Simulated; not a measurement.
# From PBEsol to G0W0: Zn5CdTe6 (zincblende [001] superlattice)

How far does one-shot GW move the PBEsol gap of Zn5CdTe6 (zincblende [001] superlattice)?

Program: an electronic-structure code. Level of theory: PBEsol, then G0W0 on it, plane waves, PAW. Results are calculated unless marked as measured.

Most raw output is cut from this account.

**1. The starting structure**

The cell holds 12 atoms: 1 Cd, 6 Te and 5 Zn. Its edges and angles: a = 4.412 Å, b = 4.412 Å, c = 18.054 Å, α = 90.0°, β = 90.0°, γ = 90.0°. It derives from CdTe. Regions: CdTe, 2 atoms (1 Cd and 1 Te); ZnTe, 10 atoms (5 Zn and 5 Te). The structure's axis is c.

The start is a generated structure, not a measured one. Spin-orbit coupling is left out unless a step names it.

The logs state that the PAW files were generated under PBE.

**2. Relaxation**

The structure is relaxed first.

This step: DFT, PBEsol, plane waves, PAW; PAW set soft_1.

input.yaml reads:

```yaml
crystal:
  lattice:
    - [4.4123463146, 0.0, 0.0]
    - [0.0, 4.4123463146, 0.0]
    - [0.0, 0.0, 18.0538942308]
  atoms:
    - { symbol: Cd, position: [0.0, 0.0, 0.0408819791] }
    - { symbol: Te, position: [0.5, 0.0, 0.1320621883] }
    - { symbol: Zn, position: [0.5, 0.5, 0.2232423975] }
    - { symbol: Te, position: [0.0, 0.5, 0.3050063556] }
    - { symbol: Zn, position: [0.0, 0.0, 0.3867703138] }
    - { symbol: Te, position: [0.5, 0.0, 0.4685342719] }
    - { symbol: Zn, position: [0.5, 0.5, 0.5502982301] }
    - { symbol: Te, position: [0.0, 0.5, 0.6320621883] }
    - { symbol: Zn, position: [0.0, 0.0, 0.7138261464] }
    - { symbol: Te, position: [0.5, 0.0, 0.7955901046] }
    - { symbol: Zn, position: [0.5, 0.5, 0.8773540628] }
    - { symbol: Te, position: [0.0, 0.5, 0.9591180209] }
kpoints:
  mp_grid: { grid: [6, 6, 2] }
hamiltonian:
  xc: pbesol
  pseudopotentials: { kind: paw, paw: { folder: soft_1 }, xc_functional: pbe }
scf:
  occupations: { method: fermi_dirac, width: 0.02 }
relax:
  f_tol: 0.015
  max_steps: 100
  cell: {}
```

Launch:

```console
$ dft run input.yaml --threads 2 --pin off --max-ram 73728MiB --backend cuda --events-out ev --progress --plain --runs-dir out --devices 1 --max-vram 13GiB
```

It took 35 s on 1 × NVIDIA H100 80GB HBM3 (shared by 6 runs) with 2 threads of AMD EPYC 7R13 (Zen 3), shared host; peak memory 1.1 GiB; 19 s of CPU time.

The steps of the relaxation:

```csv
step,energy less that of the first step (eV),largest force component (eV/Å),pressure (GPa),volume (Å³)
1,0.0000,1.1338,-0.40,351.49
2,-0.2044,0.4024,-0.24,348.45
3,-0.2440,0.1212,-0.09,347.33
4,-0.2481,0.0026,-0.01,346.71
5*,-0.2466,0.0027,-0.01,346.71
```

Relaxation steps marked * repeat the geometry before them on a plane-wave basis chosen anew for their cell, so energy and pressure can jump there.

The run keeps the 4 symmetry operations that it works with, so distortions that break them were not tested.

```
     cell as run  before   after  change
           a (Å)   4.412   4.334  -1.8 %
           b (Å)   4.412   4.335  -1.7 %
           c (Å)  18.054  18.452  +2.2 %
volume (Å³/atom)   29.29   28.89  -1.4 %
```

The atoms that moved most (Å, as changes of fractional coordinates times the final cell):

| atom | dx | dy | dz | length |
| --- | --- | --- | --- | --- |
| Te2 | 0.000 | 0.000 | 0.208 | 0.208 |
| Cd1 | 0.000 | 0.000 | 0.144 | 0.144 |
| Te12 | 0.000 | 0.000 | -0.093 | 0.093 |
| Zn11 | 0.000 | 0.000 | -0.072 | 0.072 |
| Te10 | 0.000 | 0.000 | -0.062 | 0.062 |
| Zn9 | 0.000 | 0.000 | -0.051 | 0.051 |
| Te8 | 0.000 | 0.000 | -0.039 | 0.039 |
| Zn7 | 0.000 | 0.000 | -0.028 | 0.028 |

The program's warnings for this run: band table not solved further.

**3. Bands along the symmetry lines**

Levels along a band path and on the mesh show where this functional puts the band edges.

input.yaml reads:

```yaml
crystal:
  lattice:
    - [4.3341888923, 0.0, 0.0]
    - [0.0, 4.3351536061, 0.0]
    - [0.0, 0.0, 18.4523581631]
  atoms:
    - { symbol: Cd, position: [0.0, 0.0, 0.0486715629] }
    - { symbol: Te, position: [0.5, 0.0, 0.1433137041] }
    - { symbol: Zn, position: [0.5, 0.5, 0.2239572239] }
    - { symbol: Te, position: [0.0, 0.5, 0.3052203983] }
    - { symbol: Zn, position: [0.0, 0.0, 0.3864153076] }
    - { symbol: Te, position: [0.5, 0.0, 0.4676057987] }
    - { symbol: Zn, position: [0.5, 0.5, 0.5487605101] }
    - { symbol: Te, position: [0.0, 0.5, 0.6299276784] }
    - { symbol: Zn, position: [0.0, 0.0, 0.7110717688] }
    - { symbol: Te, position: [0.5, 0.0, 0.7922500557] }
    - { symbol: Zn, position: [0.5, 0.5, 0.8734602643] }
    - { symbol: Te, position: [0.0, 0.5, 0.9540919865] }
kpoints:
  mp_grid: { grid: [6, 6, 2] }
  band_path:
    path:
      - [[0.0, 0.0, 0.0], [0.5, 0.0, 0.0], [0.5, 0.5, 0.0], [0.0, 0.5, 0.0], [0.0, 0.0, 0.0], [0.0, 0.0, 0.5], [0.5, 0.0, 0.5], [0.5, 0.5, 0.5], [0.0, 0.5, 0.5], [0.0, 0.0, 0.5]]
      - [[0.5, 0.0, 0.0], [0.5, 0.0, 0.5]]
      - [[0.0, 0.5, 0.0], [0.0, 0.5, 0.5]]
      - [[0.5, 0.5, 0.0], [0.5, 0.5, 0.5]]
    npoints: 10
hamiltonian:
  xc: pbesol
  pseudopotentials: { kind: paw, paw: { folder: soft_1 }, xc_functional: pbe }
scf:
  occupations: { method: fermi_dirac, width: 0.02 }
  n_extra_bands: 8
output:
  eigenvalues: true
  forces: true
  stress: true
  write_density: true
  write_potential: true
  elf: true
  volumetric_format: npy
```

Run time: 26 s. Hardware: 1 × NVIDIA H100 80GB HBM3 (shared by 6 runs) with 2 threads; peak memory 1.4 GiB; 34 s of CPU time.

This step gave:

```
pressure             : -0.007631 GPa
filled bands         : 88
gap                  : 1.069 eV
valence top at       : Γ
conduction bottom at : Γ
least direct gap     : 1.069 eV
```

Over mesh and path the gap is 1.069 eV, direct, at k = Γ.

The electronic bands at the labelled points (eV, zero at the top of the highest nominally filled band):

```
    point  band 85  band 86  band 87  band 88  band 89  band 90  band 91  band 92
        Γ    -0.67    -0.05     0.00     0.00     1.07     2.09     2.15     2.33
  halfway    -0.65    -0.63    -0.58    -0.20     2.03     2.12     2.49     2.57
        X    -1.02    -1.01    -0.99    -0.57     2.08     2.09     2.13     2.19
  halfway    -1.58    -1.58    -1.53    -1.50     2.73     2.79     2.97     2.99
        S    -2.22    -2.19    -2.19    -2.16     2.15     2.27     2.27     2.33
  halfway    -1.58    -1.58    -1.54    -1.50     2.73     2.79     2.97     2.99
        Y    -1.01    -1.01    -0.99    -0.57     2.08     2.10     2.13     2.19
  halfway    -0.65    -0.63    -0.58    -0.20     2.03     2.12     2.50     2.57
        Γ    -0.67    -0.05     0.00     0.00     1.07     2.09     2.15     2.33
  halfway    -0.47    -0.33    -0.06    -0.06     1.35     2.07     2.13     2.34
        Z    -0.29    -0.29    -0.17    -0.17     1.83     1.88     2.07     2.14
  halfway    -0.68    -0.60    -0.42    -0.28     2.09     2.21     2.54     2.56
        U    -0.99    -0.92    -0.91    -0.57     1.66     1.70     2.73     2.81
  halfway    -1.75    -1.64    -1.51    -1.51     2.63     2.68     2.84     2.87
        R    -2.34    -2.32    -2.28    -2.27     2.48     2.63     2.64     2.64
  halfway    -1.75    -1.64    -1.51    -1.51     2.63     2.68     2.84     2.87
        T    -0.99    -0.92    -0.91    -0.57     1.66     1.70     2.73     2.81
  halfway    -0.68    -0.60    -0.42    -0.28     2.09     2.21     2.54     2.56
        Z    -0.29    -0.29    -0.17    -0.17     1.83     1.88     2.07     2.14
jump to X    -1.02    -1.01    -0.99    -0.57     2.08     2.09     2.13     2.19
  halfway    -1.02    -1.02    -0.99    -0.57     1.78     1.83     2.45     2.54
        U    -0.99    -0.92    -0.91    -0.57     1.66     1.70     2.73     2.81
jump to Y    -1.01    -1.01    -0.99    -0.57     2.08     2.10     2.13     2.19
  halfway    -1.02    -1.01    -0.99    -0.57     1.78     1.83     2.45     2.55
        T    -0.99    -0.92    -0.91    -0.57     1.66     1.70     2.73     2.81
jump to S    -2.22    -2.19    -2.19    -2.16     2.15     2.27     2.27     2.33
```

ELF in the ca plane at fractional y = 0.000, with atoms of Cd and Te and Zn within 0.2 Å of it. It is the smooth field of the valence electrons, not physical close to the nuclei.

Ten even steps from '0' (0.00) to '9' (0.90), each cell a mean:
```
36852221100001210002321000012100012210000011
23322566410001111124664200001111136653100011
12236656641000112366656520000123576565300001
01366323563000012664224641000025752246510000
01464101464100003652003651000026630025620000
01465101464100003662014651000025630036620000
11256534662000012575445630000124664456410000
22224666630000112246666410001122367664200001
34532344200001110013443100011110124431000011
37963210000001210001210000012100012100000012
```
Columns run along c (18.5 Å), rows up along a (4.3 Å). Atoms in or near the plane, at fractional coordinates: Cd at (0.05, 0.00), Te at (0.14, 0.50), Zn at (0.39, 0.00), Te at (0.47, 0.50), Zn at (0.71, 0.00), Te at (0.79, 0.50).

Valence density in the ca plane at fractional y = 0.000, with atoms of Cd and Te and Zn within 0.2 Å of it. It is the smooth field of the valence electrons, not physical close to the nuclei.

Ten steps, logarithmic in the rise over the least value, from '0' (0 e/Å³) to '9' (29 e/Å³), each cell a mean:
```
47873100000000027841000000000268620000000001
14531110000000012321110000000123211100000000
01111222100000000112221000000001122210000000
00012465210000000124653100000000135631000000
00013787310000000126874100000000258852100000
00013676310000000125774100000000147752000000
00012343100000000113432100000000124421000000
12221111000000001111111000000011111110000000
36752100000000024531100000000135411000000000
48973100000000138951000000000279720000000001
```
Columns run along c (18.5 Å), rows up along a (4.3 Å). Atoms in or near the plane, at fractional coordinates: Cd at (0.05, 0.00), Te at (0.14, 0.50), Zn at (0.39, 0.00), Te at (0.47, 0.50), Zn at (0.71, 0.00), Te at (0.79, 0.50).

**4. The quasiparticle correction**

G0W0 replaces the xc potential by a self-energy built once from the orbitals of the start. Levels are corrected in the window of bands that the input names, at points of the mesh.

This step: G0W0 on PBEsol, plane waves, PAW; PAW set soft_1.

input.yaml, the sections that differ from step 3:

```yaml
kpoints:
  mp_grid: { grid: [4, 4, 2] }
scf:
  occupations: { method: fixed }
gw:
  n_empty_bands: 1446
  ecut_chi: 150.0
  qp_bands: [v4, c4]
  qp_kpoints: band_edges
  screening: { model: contour_deformation }
# crystal, hamiltonian: as in step 3
# output: removed
```

Run time: 7.5 min. Hardware: 1 × NVIDIA H100 80GB HBM3 (shared by 6 runs) with 2 threads; peak memory 10 GiB; 13 min of CPU time.

Numbers from this step:

- bands summed: 1534
- RPA ε∞ on this mesh (eigenvalues): 10.43, 12.72, 12.72
- plane waves in the screening matrix: 1457
- q-points in the mesh: 32
- G0W0 gap over the corrected points: 2.024 eV
- k of the valence top: 0, 0, 0
- k of the conduction bottom: 0, 0, 0
- starting gap on the mesh: 1.064 eV
- Z at the valence top: 0.7657
- Z at the conduction bottom: 0.7867
- least direct G0W0 gap over the corrected points: 2.024 eV

Over 12 of 18 irreducible mesh points the G0W0 gap is 2.024 eV, direct, at k = Γ. The PBEsol gap of this run on the mesh is 1.064 eV. The two states that bound the G0W0 gap lie that far apart at the start, so the correction of the gap is 2.024 − 1.064 = +0.960 eV. The start of this run differs from the step before in mesh (6×6×2 and 4×4×2).

Labels follow the order of the start: v1 is the top filled band, c1 the lowest empty one; levels that stay degenerate share a row, the window can cut a multiplet, doubted levels are not marked in this list, bands outside the window were not corrected, and the list may be a part of the corrected levels. Levels before and after the correction, in eV, zero at the valence-band top of each column:

```csv
,conduction bottom,valence top
Kohn-Sham,1.06,0.00
G0W0,2.02,0.00
```

|  | level | occupation | energy (eV) |
| --- | --- | --- | --- |
| Kohn-Sham | Γ v4 | 2 | -0.668 |
| Kohn-Sham | Γ v3 | 2 | -0.056 |
| Kohn-Sham | Γ v2-v1 | 2 | -0.002 |
| Kohn-Sham | Γ c1 | 0 | 1.064 |
| Kohn-Sham | Γ c2 | 0 | 2.079 |
| Kohn-Sham | Γ c3 | 0 | 2.140 |
| Kohn-Sham | Γ c4 | 0 | 2.323 |
| G0W0 | Γ v4 | 2 | -0.692 |
| G0W0 | Γ v3 | 2 | -0.028 |
| G0W0 | Γ v2-v1 | 2 | -0.002 |
| G0W0 | Γ c1 | 0 | 2.024 |
| G0W0 | Γ c2 | 0 | 2.881 |
| G0W0 | Γ c3 | 0 | 2.886 |
| G0W0 | Γ c4 | 0 | 3.076 |

The parts of the quasiparticle energy for the two states that bound the G0W0 gap, in eV on the run's own scale (QP = start + Σx + Σc − Vxc, with Σc at the quasiparticle energy):

```
             edge  k  band  start       Σx      Σc      Vxc      Z     QP
      valence top  Γ    88  7.169  −18.814   1.397  −16.806  0.766  6.558
conduction bottom  Γ    89  8.234  −10.229  −3.789  −14.367  0.787  8.582
```

**5. Spin-orbit coupling in PBEsol**

This run has two-component orbitals with spin-orbit coupling.

This step: DFT, PBEsol with spin-orbit coupling, plane waves, PAW; PAW set soft_1.

Edit input.yaml of step 4 so:

```diff
@@ -19,13 +19,30 @@
 kpoints:
-  mp_grid: { grid: [4, 4, 2] }
+  mp_grid: { grid: [6, 6, 2] }
+  band_path:
+    path:
+      - [0.0, 0.0, 0.0]
+      - [0.5, 0.0, 0.0]
+      - [0.5, 0.5, 0.0]
+      - [0.0, 0.5, 0.0]
+      - [0.0, 0.0, 0.5]
+      - [0.5, 0.0, 0.5]
+      - [0.5, 0.5, 0.5]
+      - [0.0, 0.5, 0.5]
+    npoints: 1
 hamiltonian:
   xc: pbesol
-  pseudopotentials: { kind: paw, paw: { folder: soft_1 }, xc_functional: pbe }
+  pseudopotentials: { kind: paw_fr, paw: { folder: soft_1 }, xc_functional: pbe }
 scf:
-  occupations: { method: fixed }
-gw:
-  n_empty_bands: 1446
-  ecut_chi: 150.0
-  qp_bands: [v4, c4]
-  qp_kpoints: band_edges
-  screening: { model: contour_deformation }
+  occupations: { method: fermi_dirac, width: 0.02 }
+  n_extra_bands: 16
+magnetization:
+  noncollinear: true
+  spin_orbit: true
+output:
+  eigenvalues: true
+  forces: true
+  stress: true
+  write_density: true
+  write_potential: true
+  elf: true
+  volumetric_format: npy
```

Elapsed: 27 s, on 1 × NVIDIA H100 80GB HBM3 (shared by 6 runs) with 2 threads; peak memory 2.7 GiB.

Numbers from this step:

```
pressure             : 0.04025 GPa
gap                  : 0.7950 eV
valence top at       : Γ
conduction bottom at : Γ
least direct gap     : 0.7950 eV
```

Over mesh and listed points the gap is 0.795 eV, direct, at k = Γ. PBEsol+SOC against PBEsol: 0.795 − 1.069 = −0.274 eV, with the same mesh, set of files (read in its fully relativistic form for the spin-orbit run) and cutoff, and both edges at the same k points. The spin-orbit run sees mesh and listed points alone, so its gap is an upper bound: the coupling can move an edge off these points, the more so as this crystal has no centre of inversion, and the change over the zone, its sign included where it is small, is not known.

**6. The runs together**

Each gap is the least one over the points named; times are wall times on shared hosts, not benchmarks. A G0W0 time includes the run's own self-consistent start. Runs with listed points see these and the mesh alone, so an edge that moves elsewhere is missed. Rows marked * are further runs, not shown as steps, whose inputs differ from the G0W0 step on the same start in the columns given; solver thresholds can differ too.

```
       level   mesh       files, cutoff  bands summed, screening                            points  gap (eV)  valence top  conduction bottom  least direct gap (eV)     time
      PBEsol  6×6×2  soft_1 PAW, 420 eV                        -                     mesh and path     1.069            Γ                  Γ                  1.069     26 s
  PBEsol+SOC  6×6×2  soft_1 PAW, 420 eV                        -            mesh and listed points     0.795            Γ                  Γ                  0.795     27 s
G0W0@PBEsol*  4×4×2  soft_1 PAW, 420 eV               453, 60 eV  12 of 18 irreducible mesh points     2.096            Γ                  Γ                  2.096  2.1 min
 G0W0@PBEsol  4×4×2  soft_1 PAW, 420 eV             1534, 150 eV  12 of 18 irreducible mesh points     2.024            Γ                  Γ                  2.024  7.5 min
```

**7. Results**

```
PBEsol gap over mesh and path                         : 1.069 eV, direct, at k = Γ
G0W0@PBEsol gap over 12 of 18 irreducible mesh points : 2.024 eV, direct, at k = Γ
PBEsol+SOC gap over mesh and listed points            : 0.795 eV
GW settings                                           : 4×4×2 mesh, 1446 empty bands, screening to 150 eV, PAW set soft_1 files
known limits                                          : finite bands, screening cutoff and k mesh; no spin-orbit coupling in G0W0; d shells not analysed
```

What this shows: Over 12 of 18 irreducible mesh points the G0W0 gap is 2.024 eV, direct, at k = Γ. The PBEsol gap of this run on the mesh is 1.064 eV. The two states that bound the G0W0 gap lie that far apart at the start, so the correction of the gap is 2.024 − 1.064 = +0.960 eV. The valence state moves by 6.558 − 7.169 = −0.611 eV and the conduction state by 8.582 − 8.234 = +0.348 eV, on the run's own scale; with 453 bands the edge states move by −0.258 and +0.774 eV, so the split between the edges depends on the bands and cutoff. Both edges that PBEsol shows over mesh and path lie at k points where levels were corrected. Levels at other points were not corrected, so a lower G0W0 gap elsewhere in the zone is not ruled out. From 453 bands and 60 eV to 1534 bands and 150 eV the gap moves by 2.024 − 2.096 = −0.072 eV; bands and screening cutoff rise together, so their parts are not told apart. Two runs can't test a law of convergence, so the limit is not known. PBEsol+SOC against PBEsol: 0.795 − 1.069 = −0.274 eV, with the same mesh, set of files (read in its fully relativistic form for the spin-orbit run) and cutoff, and both edges at the same k points. The spin-orbit run sees mesh and listed points alone, so its gap is an upper bound: the coupling can move an edge off these points, the more so as this crystal has no centre of inversion, and the change over the zone, its sign included where it is small, is not known. What spin-orbit coupling does to the G0W0 levels was not computed, so no sum with the G0W0 gap is formed. The G0W0 runs are scalar-relativistic. One-shot GW is known to converge slowly in bands for compounds with shallow d shells. The cell holds Cd and Zn; the filling of the d shell and its place against the gap were not analysed here. No pair of G0W0 runs that differ in the mesh alone is shown (4×4×2 is a supercell whose nearest images lie 17 Å apart), so the error from the mesh is not known here. G0W0 is shown with one set of atomic data (soft_1 PAW), so the error from the files is not known here.

[Paths, hosts, dates, memory and timing lines, banners, echoed tables and standing remarks are left out of the program output.]

[Logs are printed without paths, hosts, clocks, repeated set-up lines and the standing remarks that a program may print on its own settings, such as how far it seeks lower states.]

[Runs of the session that timed out or met a known fault of the program may be left out.]

[Cells called generated may have been cut or substituted from an entry of the Crystallography Open Database or the Materials Project.]

[Hosts, paths, dates, database ids (printed as entryN), source tags and the programs' standing remarks are cut or masked in the printed files.]

[Where an RPA ε∞ is given, it is that of the G0W0 mesh and is not shown converged in it. Names of k-points follow the symmetry that the program found, which can be lower than the space group named. Band edges on a path are those of the sampled points; other points can move an edge, and change direct to indirect where valleys lie close.]

[Hybrid gaps are those of their k-mesh and are not shown converged in it.]
